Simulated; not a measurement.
Entries from a set of simulations; values are calculated unless marked as measured.

### GaGeHPb (built on the sites of a database entry of CaGaGeH): from the cell to its phonons

It takes space group P3m1 (No. 156, trigonal). The conventional cell has a = 4.197 Å, b = 4.197 Å, c = 4.807 Å, α = 90.00°, β = 90.00°, γ = 120.00°. Nearest to Pb lie 3 H at 2.46 Å. Nearest to Ga lie 1 H at 1.73 Å and 3 Ge at 2.52 Å. Ge has 3 Ga at 2.52 Å nearest. Nearest to H lie 1 Ga at 1.73 Å. Farther neighbours are not listed.

```
method                                                  : DFT PBEsol, scalar-relativistic, plane waves, PAW
program                                                 : unnamed code
settings of one run                                     : cutoff 420 eV, 12×12×10 k-mesh, 3×3×2 q-mesh, Methfessel-Paxton occupations, smearing width 0.2 eV
cost                                                    : 5 runs, 13 min in all on 8 threads of AMD EPYC 7R13 (Zen 3), shared host (the runs of this entry)
notes                                                   : The structure was built from a prototype and need not be the compound’s stable phase. The program’s warnings: eigensolver not converged, phonon interpolation lacks quadrupole term and vibrations at or below zero. With no gap, or one that is small against the smearing, the frequencies hang on the k mesh and the smearing, most of all near Kohn anomalies. Spin-orbit coupling is left out, which can matter for the heavy elements here. A phonon run warned that its eigensolver left some bands unconverged in a pass. The starting cell was built on a prototype and not taken from a measurement, so the phase need not exist. [rest of the remark cut]
space group after relaxation (within 0.01 Å)            : P3m1
volume per atom                                         : 18.3 Å³
electronic character                                    : no gap on this mesh
highest optical mode at the zone centre (no LO-TO term) : 1152 cm⁻¹
lowest optical zone-centre mode                         : -29.6 cm⁻¹
lowest mode on the q mesh (acoustic modes at Γ apart)   : -29.6 cm⁻¹
highest frequency on the path or at a solved wavevector : 1186 cm⁻¹
imaginary modes on the 3×3×2 q mesh                     : yes
```

Modes are clearly imaginary (beyond 10i cm⁻¹) at 1 of the 6 irreducible wavevectors, most at Γ (29.6i cm⁻¹), so this structure is not a minimum of the energy. The optical modes at Γ span -30 to 1152 cm⁻¹ (negative means imaginary).

[Logs are printed without paths, hosts, clocks, repeated set-up lines and the standing remarks that a program may print on its own settings, such as how far it seeks lower states.]

[Hosts, paths, dates, database ids (printed as entryN), source tags and the programs' standing remarks are cut or masked in the printed files.]
